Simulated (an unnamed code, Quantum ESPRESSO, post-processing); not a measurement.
# Al2SSe, 1 layer against a metal electrode, part 3 of 5

Aim: potential against charge for Al2SSe, 1 layer facing a metal electrode, and the capacitance that follows.

Quantum ESPRESSO 7.5; plane-wave DFT, PBEsol, GBRV ultrasoft pseudopotentials; geometry by the unnamed code with PAW datasets.

So far. Step 3 (Ground state: charge -0.0354 e): Gauss's law asks for a slope of 180.95 q/A = -0.547 eV/Å in the gap; the run gives -0.548. Step 4 (Self-consistent run: charge -0.0177 e): The electrode's potential over the Fermi level goes from 0.903 to 2.539 eV, the far face's from 4.100 to 4.118 eV.

## Step 5: Ground state

Input file q2.in:

```
&control
  prefix = 'q2'
  outdir = './out'
  pseudo_dir = './pseudo'
  calculation = 'scf'
  tprnfor = .true.
/
&system
  ibrav = 0
  nat = 4
  ntyp = 3
  ecutwfc = 40
  ecutrho = 200
  occupations = 'smearing'
  smearing = 'fd'
  degauss = 0.004
  assume_isolated = 'esm'
  esm_bc = 'bc3'
  tot_charge = 0.0
/
&electrons
  conv_thr = 1e-08
  mixing_beta = 0.4
  electron_maxstep = 120
  mixing_mode = 'local-TF'
  startingpot = 'file'
/
ATOMIC_SPECIES
  Se  78.9710  se_pbesol_v1.uspp.F.UPF
  Al  26.9815  al_pbesol_v1.uspp.F.UPF
  S   32.0600  s_pbesol_v1.4.uspp.F.UPF
CELL_PARAMETERS angstrom
  3.67772717627545 0.00000000000000 0.00000000000000
  -1.83886358813773 3.18500516284295 -0.00000000000000
  0.00000000000000 -0.00000000000000 20.45087501970000
ATOMIC_POSITIONS crystal
  Se  0.333333333333 0.666666666667 -0.068974316938
  Al  0.000000000000 -0.000000000000 -0.009856565505
  Al  0.000000000000 -0.000000000000 0.116841030539
  S   0.333333333333 0.666666666667 0.166769643450
K_POINTS automatic
  24 24 1 0 0 0
```

Launch:

```bash
> cp -r out/q1.save out/q2.save
> OMP_NUM_THREADS=1 mpirun -n 4 pw.x -nk 4 -in q2.in > q2.out
```

Output:

```text
[banner, memory and clock lines left out]
Program PWSCF v.7.5 starts
[...]
Message from routine setup:
[...]
number of electrons       =        18.00
     number of Kohn-Sham states=           13
     kinetic-energy cutoff     =      40.0000  Ry
     charge density cutoff     =     200.0000  Ry
[...]
number of k points=    61  Fermi-Dirac smearing, width (Ry)=  0.0040
[...]
Dense  grid:    77333 G-vectors     FFT dimensions: (  32,  32, 180)
[...]
The initial density is read from file :
[...]
negative rho (up, down):  2.866E-04 0.000E+00
     Starting wfcs are   16 randomized atomic wfcs
[...]
negative rho (up, down):  2.496E-04 0.000E+00
[...]
estimated scf accuracy    <       0.00719675 Ry
[...]
negative rho (up, down):  5.568E-04 0.000E+00
[...]
estimated scf accuracy    <       0.00541646 Ry
[...]
negative rho (up, down):  5.074E-04 0.000E+00
[...]
estimated scf accuracy    <       0.00070898 Ry
[...]
negative rho (up, down):  3.096E-04 0.000E+00
[...]
estimated scf accuracy    <       0.00044055 Ry
[...]
negative rho (up, down):  1.341E-04 0.000E+00
[...]
estimated scf accuracy    <       0.00014466 Ry
[...]
negative rho (up, down):  6.658E-05 0.000E+00
[...]
estimated scf accuracy    <       0.00011466 Ry
[...]
negative rho (up, down):  9.650E-05 0.000E+00
[...]
estimated scf accuracy    <       0.00001901 Ry
[...]
negative rho (up, down):  1.055E-04 0.000E+00
[...]
estimated scf accuracy    <       0.00001081 Ry
[...]
negative rho (up, down):  2.077E-04 0.000E+00
[...]
estimated scf accuracy    <       0.00000442 Ry
[...]
negative rho (up, down):  1.789E-04 0.000E+00
[...]
estimated scf accuracy    <       0.00000502 Ry
[...]
negative rho (up, down):  2.379E-04 0.000E+00
[...]
estimated scf accuracy    <       0.00000210 Ry
[...]
negative rho (up, down):  2.378E-04 0.000E+00
[...]
estimated scf accuracy    <       0.00000041 Ry
[...]
negative rho (up, down):  2.244E-04 0.000E+00
[...]
estimated scf accuracy    <       0.00000057 Ry
[...]
negative rho (up, down):  2.195E-04 0.000E+00
[...]
estimated scf accuracy    <       0.00000019 Ry
[...]
negative rho (up, down):  2.684E-04 0.000E+00
[...]
estimated scf accuracy    <       0.00000014 Ry
[...]
negative rho (up, down):  2.807E-04 0.000E+00
[...]
estimated scf accuracy    <       0.00000022 Ry
[...]
negative rho (up, down):  2.881E-04 0.000E+00
[...]
estimated scf accuracy    <       0.00000017 Ry
[...]
negative rho (up, down):  2.873E-04 0.000E+00
[...]
estimated scf accuracy    <       0.00000003 Ry
[...]
negative rho (up, down):  2.874E-04 0.000E+00
[...]
estimated scf accuracy    <       0.00000003 Ry
[...]
negative rho (up, down):  2.878E-04 0.000E+00
[...]
estimated scf accuracy    <       0.00000003 Ry
[...]
negative rho (up, down):  2.893E-04 0.000E+00
[...]
estimated scf accuracy    <       0.00000003 Ry
[...]
negative rho (up, down):  2.905E-04 0.000E+00
[...]
estimated scf accuracy    <       0.00000003 Ry
[...]
negative rho (up, down):  2.924E-04 0.000E+00
[...]
estimated scf accuracy    <       0.00000001 Ry
[...]
negative rho (up, down):  2.946E-04 0.000E+00
[...]
the Fermi energy is    -5.0158 ev
!    total energy              =     -80.86102586 Ry
     estimated scf accuracy    <          5.2E-09 Ry
     smearing contrib. (-TS)   =      -0.00000000 Ry
     internal energy E=F+TS    =     -80.86102586 Ry
[...]
one-electron contribution =   -2918.55568767 Ry
     hartree contribution      =    1460.46199109 Ry
     xc contribution           =     -46.19229028 Ry
     ewald contribution        =    1423.42496099 Ry
     convergence has been achieved in  24 iterations
     negative rho (up, down):  2.946E-04 0.000E+00
[...]
Total force =     0.006116     Total SCF correction =     0.000233
[...]
```

Hardware: 4 MPI ranks of Arm Neoverse V1, shared host.

Read from the output:

```
Fermi energy                                                   : -5.016 eV
vacuum line at the lower end of the cell, over the Fermi level : 4.965 eV
slope of the potential above                                   : 4.90e-5 eV/Å
vacuum line at the upper end of the cell, over the Fermi level : 5.016 eV
```

The run needed 24 iterations to bring the estimated error under 1e-08 Ry.

The electrode's potential over the Fermi level goes from 2.539 to 5.016 eV, the far face's from 4.118 to 4.965 eV. The neutral sheet has a gap, in which the smearing places the Fermi level.

## Step 6: SCF with pw.x: charge 0.0177 e

q3.in, as its differences from the input of step 5:

```diff
@@ -1,3 +1,3 @@
 &control
-  prefix = 'q2'
+  prefix = 'q3'
   outdir = './out'
@@ -18,3 +18,3 @@
   esm_bc = 'bc3'
-  tot_charge = 0.0
+  tot_charge = 0.0177
 /
```

Launch:

```bash
> cp -r out/q2.save out/q3.save
> OMP_NUM_THREADS=1 mpirun -n 4 pw.x -nk 4 -in q3.in > q3.out
```

Output:

```text
[banner, memory and clock lines left out]
Program PWSCF v.7.5 starts
[...]
Message from routine setup:
[...]
number of electrons       =        17.98
     number of Kohn-Sham states=           13
     kinetic-energy cutoff     =      40.0000  Ry
     charge density cutoff     =     200.0000  Ry
[...]
number of k points=    61  Fermi-Dirac smearing, width (Ry)=  0.0040
[...]
Dense  grid:    77333 G-vectors     FFT dimensions: (  32,  32, 180)
[...]
The initial density is read from file :
[...]
negative rho (up, down):  2.943E-04 0.000E+00
     Starting wfcs are   16 randomized atomic wfcs
[...]
negative rho (up, down):  2.534E-04 0.000E+00
[...]
estimated scf accuracy    <       0.00703278 Ry
[...]
negative rho (up, down):  5.068E-04 0.000E+00
[...]
estimated scf accuracy    <       0.00525050 Ry
[...]
negative rho (up, down):  4.228E-04 0.000E+00
[...]
estimated scf accuracy    <       0.00066791 Ry
[...]
negative rho (up, down):  2.427E-04 0.000E+00
[...]
estimated scf accuracy    <       0.00041809 Ry
[...]
negative rho (up, down):  1.113E-04 0.000E+00
[...]
estimated scf accuracy    <       0.00013772 Ry
[...]
negative rho (up, down):  6.498E-05 0.000E+00
[...]
estimated scf accuracy    <       0.00010277 Ry
[...]
negative rho (up, down):  9.963E-05 0.000E+00
[...]
estimated scf accuracy    <       0.00002510 Ry
[...]
negative rho (up, down):  9.441E-05 0.000E+00
[...]
estimated scf accuracy    <       0.00000783 Ry
[...]
negative rho (up, down):  2.076E-04 0.000E+00
[...]
estimated scf accuracy    <       0.00000402 Ry
[...]
negative rho (up, down):  1.878E-04 0.000E+00
[...]
estimated scf accuracy    <       0.00000503 Ry
[...]
negative rho (up, down):  2.494E-04 0.000E+00
[...]
estimated scf accuracy    <       0.00000172 Ry
[...]
negative rho (up, down):  2.402E-04 0.000E+00
[...]
estimated scf accuracy    <       0.00000024 Ry
[...]
negative rho (up, down):  2.461E-04 0.000E+00
[...]
estimated scf accuracy    <       0.00000041 Ry
[...]
negative rho (up, down):  2.778E-04 0.000E+00
[...]
estimated scf accuracy    <       0.00000052 Ry
[...]
negative rho (up, down):  2.883E-04 0.000E+00
[...]
estimated scf accuracy    <       0.00000029 Ry
[...]
negative rho (up, down):  2.886E-04 0.000E+00
[...]
estimated scf accuracy    <       0.00000010 Ry
[...]
negative rho (up, down):  2.885E-04 0.000E+00
[...]
estimated scf accuracy    <       0.00000004 Ry
[...]
negative rho (up, down):  2.896E-04 0.000E+00
[...]
estimated scf accuracy    <       0.00000002 Ry
[...]
negative rho (up, down):  2.964E-04 0.000E+00
[...]
estimated scf accuracy    <       0.00000001 Ry
[...]
negative rho (up, down):  2.996E-04 0.000E+00
[...]
estimated scf accuracy    <       0.00000004 Ry
[...]
negative rho (up, down):  2.998E-04 0.000E+00
[...]
estimated scf accuracy    <       0.00000005 Ry
[...]
negative rho (up, down):  2.998E-04 0.000E+00
[...]
estimated scf accuracy    <       0.00000006 Ry
[...]
negative rho (up, down):  2.997E-04 0.000E+00
[...]
estimated scf accuracy    <       0.00000007 Ry
[...]
negative rho (up, down):  2.995E-04 0.000E+00
[...]
estimated scf accuracy    <       0.00000007 Ry
[...]
negative rho (up, down):  2.996E-04 0.000E+00
[...]
estimated scf accuracy    <       0.00000005 Ry
[...]
negative rho (up, down):  3.013E-04 0.000E+00
[...]
estimated scf accuracy    <       0.00000005 Ry
[...]
negative rho (up, down):  2.992E-04 0.000E+00
[...]
estimated scf accuracy    <       0.00000008 Ry
[...]
negative rho (up, down):  2.999E-04 0.000E+00
[...]
the Fermi energy is    -7.4950 ev
!    total energy              =     -80.85239679 Ry
     estimated scf accuracy    <          4.1E-09 Ry
     smearing contrib. (-TS)   =      -0.00032489 Ry
     internal energy E=F+TS    =     -80.85207190 Ry
[...]
one-electron contribution =   -2916.41782387 Ry
     hartree contribution      =    1458.32262863 Ry
     xc contribution           =     -46.18183765 Ry
     ewald contribution        =    1423.42496099 Ry
     convergence has been achieved in  28 iterations
     negative rho (up, down):  2.999E-04 0.000E+00
[...]
Total force =     0.008212     Total SCF correction =     0.000194
[...]
```

This step gave:

- Fermi energy: -7.495 eV
- vacuum line at the lower end of the cell, over the Fermi level: 5.787 eV
- slope of the potential above: 0.2739 eV/Å
- vacuum line at the upper end of the cell, over the Fermi level: 7.495 eV

The electrode's potential over the Fermi level goes from 5.016 to 7.495 eV, the far face's from 4.965 to 5.787 eV. The neutral sheet has a gap, in which the smearing places the Fermi level.

## Step 7: Self-consistent run: charge 0.0354 e

q4.in, as its differences from the input of step 6:

```diff
@@ -1,3 +1,3 @@
 &control
-  prefix = 'q3'
+  prefix = 'q4'
   outdir = './out'
@@ -18,3 +18,3 @@
   esm_bc = 'bc3'
-  tot_charge = 0.0177
+  tot_charge = 0.0354
 /
```

Launch:

```bash
> cp -r out/q3.save out/q4.save
> OMP_NUM_THREADS=1 mpirun -n 4 pw.x -nk 4 -in q4.in > q4.out
```

Output:

```text
[banner, memory and clock lines left out]
Program PWSCF v.7.5 starts
[...]
Message from routine setup:
[...]
number of electrons       =        17.96
     number of Kohn-Sham states=           13
     kinetic-energy cutoff     =      40.0000  Ry
     charge density cutoff     =     200.0000  Ry
[...]
number of k points=    61  Fermi-Dirac smearing, width (Ry)=  0.0040
[...]
Dense  grid:    77333 G-vectors     FFT dimensions: (  32,  32, 180)
[...]
The initial density is read from file :
[...]
negative rho (up, down):  2.996E-04 0.000E+00
     Starting wfcs are   16 randomized atomic wfcs
[...]
negative rho (up, down):  2.585E-04 0.000E+00
[...]
estimated scf accuracy    <       0.00720777 Ry
[...]
negative rho (up, down):  5.490E-04 0.000E+00
[...]
estimated scf accuracy    <       0.00535315 Ry
[...]
negative rho (up, down):  4.833E-04 0.000E+00
[...]
estimated scf accuracy    <       0.00067430 Ry
[...]
negative rho (up, down):  2.802E-04 0.000E+00
[...]
estimated scf accuracy    <       0.00043303 Ry
[...]
negative rho (up, down):  1.400E-04 0.000E+00
[...]
estimated scf accuracy    <       0.00014762 Ry
[...]
negative rho (up, down):  8.024E-05 0.000E+00
[...]
estimated scf accuracy    <       0.00011297 Ry
[...]
negative rho (up, down):  9.429E-05 0.000E+00
[...]
estimated scf accuracy    <       0.00003326 Ry
[...]
negative rho (up, down):  9.940E-05 0.000E+00
[...]
estimated scf accuracy    <       0.00000618 Ry
[...]
negative rho (up, down):  2.049E-04 0.000E+00
[...]
estimated scf accuracy    <       0.00000386 Ry
[...]
negative rho (up, down):  2.111E-04 0.000E+00
[...]
estimated scf accuracy    <       0.00000520 Ry
[...]
negative rho (up, down):  2.477E-04 0.000E+00
[...]
estimated scf accuracy    <       0.00000218 Ry
[...]
negative rho (up, down):  2.462E-04 0.000E+00
[...]
estimated scf accuracy    <       0.00000023 Ry
[...]
negative rho (up, down):  2.530E-04 0.000E+00
[...]
estimated scf accuracy    <       0.00000034 Ry
[...]
negative rho (up, down):  2.865E-04 0.000E+00
[...]
estimated scf accuracy    <       0.00000048 Ry
[...]
negative rho (up, down):  2.940E-04 0.000E+00
[...]
estimated scf accuracy    <       0.00000021 Ry
[...]
negative rho (up, down):  2.956E-04 0.000E+00
[...]
estimated scf accuracy    <       0.00000013 Ry
[...]
negative rho (up, down):  3.014E-04 0.000E+00
[...]
estimated scf accuracy    <       0.00000006 Ry
[...]
negative rho (up, down):  3.042E-04 0.000E+00
[...]
the Fermi energy is    -9.1553 ev
!    total energy              =     -80.84156419 Ry
     estimated scf accuracy    <          4.2E-09 Ry
     smearing contrib. (-TS)   =      -0.00054930 Ry
     internal energy E=F+TS    =     -80.84101489 Ry
[...]
one-electron contribution =   -2914.27319109 Ry
     hartree contribution      =    1456.17839729 Ry
     xc contribution           =     -46.17118207 Ry
     ewald contribution        =    1423.42496099 Ry
     convergence has been achieved in  18 iterations
     negative rho (up, down):  3.042E-04 0.000E+00
[...]
Total force =     0.010859     Total SCF correction =     0.000088
[...]
```

Numbers from this step:

| Quantity | Value |
| --- | --- |
| Fermi energy | -9.155 eV |
| vacuum line at the lower end of the cell, over the Fermi level | 5.786 eV |
| slope of the potential above | 0.5477 eV/Å |
| vacuum line at the upper end of the cell, over the Fermi level | 9.156 eV |

The electrode's potential over the Fermi level goes from 7.495 to 9.156 eV, the far face's from 5.787 to 5.786 eV.

## Step 8: Self-consistent run: charge 0.0707 e

q5.in, as its differences from the input of step 7:

```diff
@@ -1,3 +1,3 @@
 &control
-  prefix = 'q4'
+  prefix = 'q5'
   outdir = './out'
@@ -18,3 +18,3 @@
   esm_bc = 'bc3'
-  tot_charge = 0.0354
+  tot_charge = 0.0707
 /
```

Launch:

```bash
> cp -r out/q4.save out/q5.save
> OMP_NUM_THREADS=1 mpirun -n 4 pw.x -nk 4 -in q5.in > q5.out
```

Output:

```text
[banner, memory and clock lines left out]
Program PWSCF v.7.5 starts
[...]
Message from routine setup:
[...]
number of electrons       =        17.93
     number of Kohn-Sham states=           13
     kinetic-energy cutoff     =      40.0000  Ry
     charge density cutoff     =     200.0000  Ry
[...]
number of k points=    61  Fermi-Dirac smearing, width (Ry)=  0.0040
[...]
Dense  grid:    77333 G-vectors     FFT dimensions: (  32,  32, 180)
[...]
The initial density is read from file :
[...]
negative rho (up, down):  3.036E-04 0.000E+00
     Starting wfcs are   16 randomized atomic wfcs
[...]
negative rho (up, down):  2.422E-04 0.000E+00
[...]
estimated scf accuracy    <       0.03144328 Ry
[...]
negative rho (up, down):  1.235E-03 0.000E+00
[...]
estimated scf accuracy    <       0.02270929 Ry
[...]
negative rho (up, down):  1.353E-03 0.000E+00
[...]
estimated scf accuracy    <       0.00298427 Ry
[...]
negative rho (up, down):  5.225E-04 0.000E+00
[...]
estimated scf accuracy    <       0.00184946 Ry
[...]
negative rho (up, down):  9.481E-04 0.000E+00
[...]
estimated scf accuracy    <       0.00051592 Ry
[...]
negative rho (up, down):  3.205E-05 0.000E+00
[...]
estimated scf accuracy    <       0.00109697 Ry
[...]
negative rho (up, down):  3.340E-05 0.000E+00
[...]
estimated scf accuracy    <       0.00018895 Ry
[...]
negative rho (up, down):  3.511E-05 0.000E+00
[...]
estimated scf accuracy    <       0.00020639 Ry
[...]
negative rho (up, down):  3.697E-05 0.000E+00
[...]
estimated scf accuracy    <       0.00006360 Ry
[...]
negative rho (up, down):  1.010E-04 0.000E+00
[...]
estimated scf accuracy    <       0.00003691 Ry
[...]
negative rho (up, down):  2.745E-04 0.000E+00
[...]
estimated scf accuracy    <       0.00002500 Ry
[...]
negative rho (up, down):  2.746E-04 0.000E+00
[...]
estimated scf accuracy    <       0.00000740 Ry
[...]
negative rho (up, down):  2.451E-04 0.000E+00
[...]
estimated scf accuracy    <       0.00000073 Ry
[...]
negative rho (up, down):  2.473E-04 0.000E+00
[...]
estimated scf accuracy    <       0.00000087 Ry
[...]
negative rho (up, down):  2.329E-04 0.000E+00
[...]
estimated scf accuracy    <       0.00000072 Ry
[...]
negative rho (up, down):  2.432E-04 0.000E+00
[...]
estimated scf accuracy    <       0.00000058 Ry
[...]
negative rho (up, down):  3.125E-04 0.000E+00
[...]
estimated scf accuracy    <       0.00000062 Ry
[...]
negative rho (up, down):  3.065E-04 0.000E+00
[...]
estimated scf accuracy    <       0.00000032 Ry
[...]
negative rho (up, down):  3.051E-04 0.000E+00
[...]
estimated scf accuracy    <       0.00000032 Ry
[...]
negative rho (up, down):  3.126E-04 0.000E+00
[...]
estimated scf accuracy    <       0.00000021 Ry
[...]
negative rho (up, down):  3.010E-04 0.000E+00
[...]
estimated scf accuracy    <       0.00000022 Ry
[...]
negative rho (up, down):  2.967E-04 0.000E+00
[...]
estimated scf accuracy    <       0.00000015 Ry
[...]
negative rho (up, down):  3.029E-04 0.000E+00
[...]
estimated scf accuracy    <       0.00000013 Ry
[...]
negative rho (up, down):  3.101E-04 0.000E+00
[...]
estimated scf accuracy    <       0.00000001 Ry
[...]
negative rho (up, down):  3.120E-04 0.000E+00
[...]
estimated scf accuracy    <       0.00000010 Ry
[...]
negative rho (up, down):  3.109E-04 0.000E+00
[...]
the Fermi energy is   -12.4438 ev
!    total energy              =     -80.81354376 Ry
     estimated scf accuracy    <          4.7E-09 Ry
     smearing contrib. (-TS)   =      -0.00089193 Ry
     internal energy E=F+TS    =     -80.81265184 Ry
[...]
one-electron contribution =   -2909.97200028 Ry
     hartree contribution      =    1451.88377822 Ry
     xc contribution           =     -46.14939076 Ry
     ewald contribution        =    1423.42496099 Ry
     convergence has been achieved in  26 iterations
     negative rho (up, down):  3.109E-04 0.000E+00
[...]
Total force =     0.016615     Total SCF correction =     0.000215
[...]
```

Read from the output:

```
Fermi energy                                                   : -12.44 eV
vacuum line at the lower end of the cell, over the Fermi level : 5.747 eV
slope of the potential above                                   : 1.094 eV/Å
vacuum line at the upper end of the cell, over the Fermi level : 12.45 eV
```

The electrode's potential over the Fermi level goes from 9.156 to 12.445 eV, the far face's from 5.786 to 5.747 eV.

Gauss's law asks for a slope of 180.95 q/A = 1.092 eV/Å in the gap; the run gives 1.094.

Each curve counts from the Fermi level of its own run.

The runs together. The potential energy by z:

```csv
z (Å),potential at -0.0354 e (eV),potential at -0.0177 e (eV),potential at 0 e (eV),potential at 0.0177 e (eV),potential at 0.0354 e (eV),potential at 0.0707 e (eV)
-10,4.10,4.12,4.96,5.79,5.79,5.75
-9,4.10,4.12,4.96,5.79,5.79,5.75
-8,4.10,4.12,4.96,5.79,5.79,5.75
-7,4.10,4.12,4.96,5.79,5.79,5.75
-6,4.10,4.12,4.96,5.79,5.79,5.75
-5,4.10,4.12,4.96,5.79,5.79,5.75
-4,4.08,4.10,4.95,5.77,5.77,5.73
-3,3.71,3.73,4.58,5.40,5.40,5.36
-2,-3.67,-3.65,-2.81,-1.98,-1.98,-2.01
-1,-11.2,-11.2,-10.3,-9.50,-9.49,-9.53
0,-7.65,-7.64,-6.79,-5.96,-5.95,-5.97
1,1.30,1.32,2.17,3.01,3.03,3.02
2,-5.88,-5.84,-4.97,-4.10,-4.05,-4.00
3,-11.3,-11.2,-10.3,-9.45,-9.38,-9.28
4,-2.50,-2.40,-1.48,-0.551,-0.450,-0.292
5,3.41,3.65,4.72,5.80,6.05,6.52
6,3.19,3.68,5.00,6.33,6.84,7.82
7,2.66,3.42,5.02,6.61,7.39,8.92
8,2.12,3.15,5.02,6.89,7.94,10.0
9,1.58,2.88,5.02,7.16,8.48,11.1
10,1.03,2.60,5.02,7.43,9.03,12.2
```

## Step 9: Potential against charge, and the capacitance

Table of electrode's potential less the Fermi level by charge of the slab:

```csv
charge of the slab (1e13 e/cm²),electrode's potential less the Fermi level (eV)
-3.02,0.903
-1.51,2.54
0.00,5.02
1.51,7.50
3.02,9.16
6.04,12.4
```

Slopes between neighbouring charges; a slope that includes zero charge spans the gap. Table of differential capacitance by charge of the slab:

```csv
charge of the slab (1e13 e/cm²),differential capacitance (μF/cm²)
-2.27,1.48
-0.76,0.978
0.76,0.976
2.27,1.46
4.53,1.47
```

(Part 3 of 5 ends here.)

[Logs are printed without paths, hosts, clocks, repeated set-up lines and the standing remarks that a program may print on its own settings, such as how far it seeks lower states.]

[Hosts, paths, dates, database ids (printed as entryN), source tags and the programs' standing remarks are cut or masked in the printed files.]

[Maps of the electrostatic potential energy from the unnamed code leave out the sawtooth potential of an applied field or a dipole correction, so their vacuum need not be flat; planar profiles and work functions include it.]
